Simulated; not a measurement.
# Calculated records

## Random rutile alloy of IrO2 and SiO2 (96 atoms) in motion

The cell holds 96 atoms: 20 Si, 64 O and 12 Ir. Its edges and angles: a = 8.597 Å, b = 8.597 Å, c = 11.394 Å, α = 90.0°, β = 90.0°, γ = 90.0°. It derives from IrO2 (rutile) and SiO2, repeated 2×2×4. rutile IrO2, 2 x 2 x 4 conventional cells, 20 of 32 Ir sites given to Si at random (x = 0.625), lattice by Vegard's rule (cell 4.299, 4.299, 2.848, 90, 90, 90); every coordinate displaced by a Gaussian of 0.07 A.

- method: Kohn-Sham DFT, PBE, PAW (set soft_2), plane waves
- program: unnamed code
- settings of one run: cutoff 420 eV, 2×2×1 k-mesh, Gaussian occupations, smearing width 0.025 eV
- cost: 3 runs, 5.4 min in all on 8 threads of Arm Neoverse V1, shared host (the runs of this entry)
- notes: This run has no spin polarisation, although Ir can carry a moment. The run spans 0.07 ps, too short for its means to be equilibrium values. The pressure of 18 GPa is that of one thermal frame at a volume set beforehand, without the kinetic term. The host structure and its lattice constant were typed by rule, without a check against the phase diagram. The main run has no spin polarisation, so moments on Ir can’t form in it, and no Hubbard term. The levels lack spin–orbit coupling, which is large for the heavy elements here.
- mean temperature, second half: 1795 K
- temperature swing, second half: 55.21 K
- slope of the conserved energy against time, by least squares: -0.6328 meV/atom/ps
- free energy per atom: -2002.5814 eV/atom
- density: 7.675 g/cm³
- pressure: 18.37 GPa
- r.m.s. force component: 2.158 eV/Å
- wall time of the 2 DFT runs: 5.4 min

Over the second half of 66 fs the temperature averages 1795 K with swings of 55 K r.m.s. The conserved energy stays within 1.2 meV/atom, peak to peak. The mean temperature of 1795 K lies well off the 600 K of the input: without a thermostat, the energy that the start releases heats the cell.

[Hosts, paths, dates, database ids (printed as entryN), source tags and the programs' standing remarks are cut or masked in the printed files.]
